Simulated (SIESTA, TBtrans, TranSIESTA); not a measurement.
# Transport through 1 layer of Li in Al(111), on the host's in-plane sites, first of a series, part 2 of 2

How does the conductance change along a series of junctions, the first being 1 layer of Li in Al(111), on the host's in-plane sites? The current runs along the third cell vector; the first and last atoms are layers of the leads.

SIESTA 5.4.2, TranSIESTA 5.4.2 and TBtrans 5.4.2; PBE, numerical atomic orbitals (DZP), PseudoDojo norm-conserving files converted to PSML; Green functions with half-infinite leads (the session's first sound run).

So far, conductance (G₀): step 4 (T(E) at 0 V, 15 atoms, case layers 1) 0.595; step 6 (2 layers of Li in Al(111), on the host's in-plane sites, case …) 0.433; step 8 (3 layers of Li in Al(111), on the host's in-plane sites, case …) 0.379.

### Step 10. Self-consistent junction, 0 V, 18 atoms, case layers 5

System of this step: 5 layers of Li in Al(111), on the host's in-plane sites. The cell holds 18 atoms: 13 Al and 5 Li. Cell: a = 2.857 Å, b = 2.857 Å, c = 44.722 Å, α = 90.0°, β = 90.0°, γ = 60.0°. Regions: left electrode layer, 3 atoms (3 Al); scattering region, 12 atoms (7 Al and 5 Li); right electrode layer, 3 atoms (3 Al). The structure's axis is c.

Changed here: layers 5.

Input file DEV.fdf:

```
SystemLabel DEV
NumberOfAtoms 18
NumberOfSpecies 2
%block ChemicalSpeciesLabel
  1 13 Al
  2 3 Li
%endblock ChemicalSpeciesLabel
LatticeConstant 1.0 Ang
%block LatticeVectors
  2.856711 0.000000 0.000000
  1.428356 2.473985 0.000000
  0.000000 0.000000 44.722087
%endblock LatticeVectors
AtomicCoordinatesFormat Ang
%block AtomicCoordinatesAndAtomicSpecies
  0.000000 0.000000 1.166248 1
  1.428356 0.824662 3.498743 1
  2.856711 1.649323 5.831238 1
  0.000000 0.000000 8.163733 1
  1.428356 0.824662 10.496228 1
  2.856711 1.649323 12.828723 1
  0.000000 0.000000 15.434936 2
  1.428356 0.824662 18.314866 2
  2.856711 1.649323 21.194796 2
  0.000000 0.000000 24.074726 2
  1.428356 0.824662 26.954657 2
  2.856711 1.649323 29.560869 1
  0.000000 0.000000 31.893364 1
  1.428356 0.824662 34.225859 1
  2.856711 1.649323 36.558354 1
  0.000000 0.000000 38.890850 1
  1.428356 0.824662 41.223345 1
  2.856711 1.649323 43.555840 1
%endblock AtomicCoordinatesAndAtomicSpecies
XC.Functional GGA
XC.Authors PBE
PAO.BasisSize DZP
PAO.EnergyShift 0.01 Ry
PAO.SplitNorm 0.15
Mesh.Cutoff 300 Ry
ElectronicTemperature 300 K
Spin non-polarized
MaxSCFIterations 200
SCF.MustConverge true
SCF.DM.Tolerance 0.002
SCF.H.Tolerance 0.03 eV
TS.SCF.DM.Tolerance 0.0001
TS.SCF.H.Tolerance 2.205e-04 Ry
SCF.Mixer.Method Pulay
SCF.Mixer.Weight 0.05
SCF.Mixer.History 10
WriteMullikenPop 1
PAO.Polarization.NonPerturbative true
%block kgrid.MonkhorstPack
  10 0 0 0.0
  0 10 0 0.0
  0 0 2 0.0
%endblock kgrid.MonkhorstPack
%block TS.Elecs
  Left
  Right
%endblock TS.Elecs
%block TS.Elec.Left
  HS ELEC.TSHS
  DM-init bulk
  chemical-potential Left
  semi-inf-direction -A3
  electrode-position 1
  bulk true
  Eta 0.0001 eV
  Out-of-core true
  tbt.Out-of-core false
%endblock TS.Elec.Left
%block TS.Elec.Right
  HS ELEC.TSHS
  DM-init bulk
  chemical-potential Right
  semi-inf-direction +A3
  electrode-position end -1
  bulk true
  Eta 0.0001 eV
  Out-of-core true
  tbt.Out-of-core false
%endblock TS.Elec.Right
%block TS.ChemPots
  Left
  Right
%endblock TS.ChemPots
%block TS.ChemPot.Left
  mu V/2
  contour.eq
    begin
      C-Left
      T-Left
    end
%endblock TS.ChemPot.Left
%block TS.Contour.C-Left
  part circle
  from -70.0 eV + V/2 to -10 kT + V/2
  points 40
  method g-legendre
%endblock TS.Contour.C-Left
%block TS.Contour.T-Left
  part tail
  from prev to inf
  points 10
  method g-fermi
%endblock TS.Contour.T-Left
%block TS.ChemPot.Right
  mu -V/2
  contour.eq
    begin
      C-Right
      T-Right
    end
%endblock TS.ChemPot.Right
%block TS.Contour.C-Right
  part circle
  from -70.0 eV - V/2 to -10 kT - V/2
  points 40
  method g-legendre
%endblock TS.Contour.C-Right
%block TS.Contour.T-Right
  part tail
  from prev to inf
  points 10
  method g-fermi
%endblock TS.Contour.T-Right
TS.Elecs.Neglect.Principal true
TS.Contours.Eq.Pole 2.5 eV
%block TS.Contours.nEq
  neq
%endblock TS.Contours.nEq
%block TS.Contour.nEq.neq
  part line
  from -|V|/2 - 5 kT to |V|/2 + 5 kT
  delta 0.02 eV
  method mid-rule
%endblock TS.Contour.nEq.neq
Diag.ParallelOverK true
SaveElectrostaticPotential true
DM.UseSaveDM true
SolutionMethod transiesta
TS.Voltage 0 eV
TS.SCF.dQ.Converge false
TS.Contours.nEq.Eta 0.005 eV
```

Run with:

```sh
$ OMP_NUM_THREADS=1 mpirun -n 4 siesta DEV.fdf > s4.scf0.out
```

Run time: 5.6 min. Hardware: 4 MPI ranks of Arm Neoverse V1, shared host; peak memory 1.3 GiB.

The open region is not held to a fixed charge; it ends 0.0013 electron under neutrality, which is small.

### Step 11. T(E) at 0 V, 18 atoms, case layers 5

This step: PBE, numerical atomic orbitals (DZP), PseudoDojo norm-conserving files converted to PSML; open system by non-equilibrium Green functions (TBtrans 5.4.2).

Input file TBT.fdf:

```
TS.Voltage 0 eV
%block TBT.k
  18 0 0 0.0
  0 18 0 0.0
  0 0 1 0.0
%endblock TBT.k
%block TBT.Contour.line
  from -1.02 eV to 1.02 eV
  delta 0.04 eV
  method mid-rule
%endblock TBT.Contour.line
TBT.T.Bulk true
TBT.DOS.Gf true
TBT.T.Eig 0
TBT.Elecs.Eta 0.0001 eV
%include DEV.fdf
```

Run with:

```sh
$ OMP_NUM_THREADS=1 mpirun -n 4 tbtrans TBT.fdf > s4.tbt0.out
```

It took 28 s on 4 MPI ranks; peak memory 0.24 GiB.

One spin. Table of transmission by energy, zero at the Fermi level:

```csv
energy (eV),transmission
-1.000,0.288
-0.960,0.295
-0.880,0.302
-0.840,0.305
-0.800,0.322
-0.760,0.348
-0.720,0.330
-0.680,0.317
-0.640,0.314
-0.560,0.318
-0.520,0.301
-0.440,0.302
-0.400,0.312
-0.360,0.328
-0.280,0.347
-0.240,0.361
-0.200,0.367
-0.120,0.369
-0.080,0.362
-0.040,0.371
0.000,0.388
0.040,0.385
0.080,0.378
0.120,0.373
0.200,0.363
0.240,0.365
0.280,0.373
0.360,0.426
0.400,0.444
0.440,0.442
0.520,0.454
0.560,0.458
0.600,0.484
0.640,0.467
0.680,0.447
0.720,0.470
0.800,0.448
0.840,0.474
0.880,0.439
0.960,0.441
1.000,0.451
```

The conductance is 0.380 G0, 0.64 times that of the case layers 1. Per area that is a resistance of 0.00240 Ω µm², or 1.72 fΩ m² once the contact resistance of the lead's 1.340 channels (thermal mean) is taken off.

### Step 12. The junction at zero bias, 18 atoms, case layers 6

This step: PBE, numerical atomic orbitals (DZP), PseudoDojo norm-conserving files converted to PSML; open system by non-equilibrium Green functions (TranSIESTA 5.4.2).

System of this step: 6 layers of Li in Al(111), on the host's in-plane sites. The cell holds 18 atoms: 12 Al and 6 Li. Cell: a = 2.857 Å, b = 2.857 Å, c = 45.270 Å, α = 90.0°, β = 90.0°, γ = 60.0°. Regions: left electrode layer, 3 atoms (3 Al); scattering region, 12 atoms (6 Al and 6 Li); right electrode layer, 3 atoms (3 Al). The structure's axis is c.

Changed here: layers 6.

DEV.fdf, as its differences from that of step 10:

```diff
@@ -11,3 +11,3 @@
   1.428356 2.473985 0.000000
-  0.000000 0.000000 44.722087
+  0.000000 0.000000 45.269522
 %endblock LatticeVectors
@@ -26,9 +26,9 @@
   1.428356 0.824662 26.954657 2
-  2.856711 1.649323 29.560869 1
-  0.000000 0.000000 31.893364 1
-  1.428356 0.824662 34.225859 1
-  2.856711 1.649323 36.558354 1
-  0.000000 0.000000 38.890850 1
-  1.428356 0.824662 41.223345 1
-  2.856711 1.649323 43.555840 1
+  2.856711 1.649323 29.834587 2
+  0.000000 0.000000 32.440799 1
+  1.428356 0.824662 34.773295 1
+  2.856711 1.649323 37.105790 1
+  0.000000 0.000000 39.438285 1
+  1.428356 0.824662 41.770780 1
+  2.856711 1.649323 44.103275 1
 %endblock AtomicCoordinatesAndAtomicSpecies
```

Run with:

```sh
$ OMP_NUM_THREADS=1 mpirun -n 4 siesta DEV.fdf > s5.scf0.out
```

Wall time 3.6 min (4 MPI ranks); peak memory 1.2 GiB.

The open region is not held to a fixed charge; it ends 0.0013 electron over neutrality, which is small.

### Step 13. T(E) at 0 V, 18 atoms, case layers 6

This step: PBE, numerical atomic orbitals (DZP), PseudoDojo norm-conserving files converted to PSML; open system by non-equilibrium Green functions (TBtrans 5.4.2).

TBT.fdf is that of step 11.

Run with:

```sh
$ OMP_NUM_THREADS=1 mpirun -n 4 tbtrans TBT.fdf > s5.tbt0.out
```

Run time: 27 s. Hardware: 4 MPI ranks; peak memory 0.21 GiB.

One spin. Table of transmission by energy, zero at the Fermi level:

```csv
energy (eV),transmission
-1.000,0.287
-0.920,0.285
-0.880,0.289
-0.800,0.322
-0.720,0.294
-0.640,0.321
-0.600,0.327
-0.520,0.359
-0.440,0.333
-0.360,0.335
-0.320,0.330
-0.240,0.311
-0.160,0.341
-0.120,0.363
-0.040,0.372
0.000,0.363
0.040,0.361
0.120,0.371
0.160,0.380
0.240,0.424
0.320,0.451
0.360,0.433
0.440,0.398
0.520,0.375
0.600,0.414
0.640,0.412
0.720,0.463
0.800,0.481
0.880,0.495
0.920,0.497
1.000,0.461
```

The conductance is 0.366 G0, 0.61 times that of the case layers 1. Per area that is a resistance of 0.00250 Ω µm², or 1.81 fΩ m² once the contact resistance of the lead's 1.340 channels (thermal mean) is taken off.

### Step 14. Side by side

The runs compared:

```csv
case,conductance (G₀)
layers 1,0.5947
layers 2,0.4329
layers 3,0.3790
layers 5,0.3802
layers 6,0.3655
```

The runs together. Table of transmission by energy, zero at the Fermi level:

```csv
energy (eV),layers 1,layers 2,layers 3,layers 5,layers 6
-1.000,0.443,0.296,0.293,0.288,0.287
-0.920,0.470,0.304,0.291,0.299,0.285
-0.800,0.503,0.321,0.296,0.322,0.322
-0.760,0.511,0.326,0.298,0.348,0.301
-0.720,0.519,0.327,0.300,0.330,0.294
-0.680,0.538,0.333,0.306,0.317,0.299
-0.600,0.504,0.325,0.318,0.312,0.327
-0.520,0.528,0.330,0.346,0.301,0.359
-0.400,0.520,0.341,0.340,0.312,0.344
-0.320,0.544,0.362,0.366,0.338,0.330
-0.200,0.560,0.407,0.374,0.367,0.313
-0.120,0.566,0.422,0.389,0.369,0.363
0.000,0.601,0.446,0.386,0.388,0.363
0.120,0.626,0.443,0.379,0.373,0.371
0.200,0.672,0.466,0.415,0.363,0.402
0.320,0.695,0.512,0.458,0.394,0.451
0.400,0.713,0.543,0.505,0.444,0.431
0.480,0.696,0.532,0.485,0.446,0.383
0.560,0.736,0.561,0.490,0.458,0.377
0.600,0.730,0.586,0.504,0.484,0.414
0.720,0.718,0.610,0.495,0.470,0.463
0.800,0.726,0.626,0.507,0.448,0.481
0.880,0.744,0.628,0.526,0.439,0.495
1.000,0.752,0.641,0.548,0.451,0.461
```

### Step 15. Trend over the series

This step: conductance over a series of junctions (SIESTA post-processed).

The members are gathered to read the trend.

The conductance by layers:

```csv
layers,"conductance (G0 = 2e²/h, a cell)"
1.00,0.595
2.00,0.433
3.00,0.379
5.00,0.380
6.00,0.366
```

### Step 16. What came out

* conductance, layers 1: 0.595 G₀
* conductance, layers 6: 0.366 G₀

What this shows: Some members of the series gave no result and are missing from it. The conductance goes from 0.595 to 0.366 G0 as the number of layers goes from 1 to 6, falling but for a rise from 3 to 5. In the case layers 1 the junction passes 44 % of what the lead's channels allow. The geometry stands as built, unrelaxed. The transverse mesh and the energy step were not refined, so the conductance is not shown to be converged. TranSIESTA warns that the electrodes have fewer than the 20 k-points along the current that it recommends. The film keeps the host's in-plane lattice and layer stacking, a strained phase that need not be stable. fcc stacking is not the stable structure of Li, so the film is a hypothetical or metastable phase. Of the session's 18 records, 5 are not shown: repeated electrode runs and relaxations, cycles of the same form as earlier ones, some side tests of settings, or summaries that rest on unsound runs.

[Logs are printed without paths, hosts, clocks, repeated set-up lines and the standing remarks that a program may print on its own settings, such as how far it seeks lower states.]

[Hosts, paths, dates, database ids (printed as entryN), source tags and the programs' standing remarks are cut or masked in the printed files.]
